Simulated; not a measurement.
# Calculated records

## CdPbCl6, from a guessed structure to a relaxed one

The structure is trigonal, space group R-3 (No. 148). Conventional cell: a = 6.368 Å, b = 6.368 Å, c = 17.524 Å, α = 90.00°, β = 90.00°, γ = 120.00°. Nearest to Pb lie 6 Cl at 2.56 Å. Cd has 6 Cl at 2.62 Å nearest. Cl has 1 Pb at 2.56 Å and 1 Cd at 2.62 Å nearest. Farther neighbours and most contacts between anions are not listed.

```yaml
method: DFT, PBEsol, plane-wave PAW, files of the set soft_1, scalar-relativistic, no spin, cell and ions relaxed at zero pressure; PAW set soft_1 (and 1 further level or step)
program: unnamed code
settings_of_one_run: cutoff 420 eV, 5×5×5 k-mesh, Fermi-Dirac occupations, smearing width 0.05 eV, PAW set soft 1
cost: 2 runs, 25 s in all on 4 threads of Intel Xeon at 2.60GHz (Ice Lake), shared host (the runs of this entry)
notes: Spin-orbit coupling is left out, which can matter for elements this heavy.
space_group_relaxed: R-3
conventional_cell: a = 6.368, b = 6.368, c = 17.524 Å; α = 90.0°, β = 90.0°, γ = 120.0°
volume_per_atom: 25.64 Å³ (guess 29.20)
```

CdPbCl6 relaxes to R-3 with a = 6.368, b = 6.368 and c = 17.524 Å. The guessed volume was 14 % too large.

[Logs are printed without paths, hosts, clocks, repeated set-up lines and the standing remarks that a program may print on its own settings, such as how far it seeks lower states.]

[Hosts, paths, dates, database ids (printed as entryN), source tags and the programs' standing remarks are cut or masked in the printed files.]
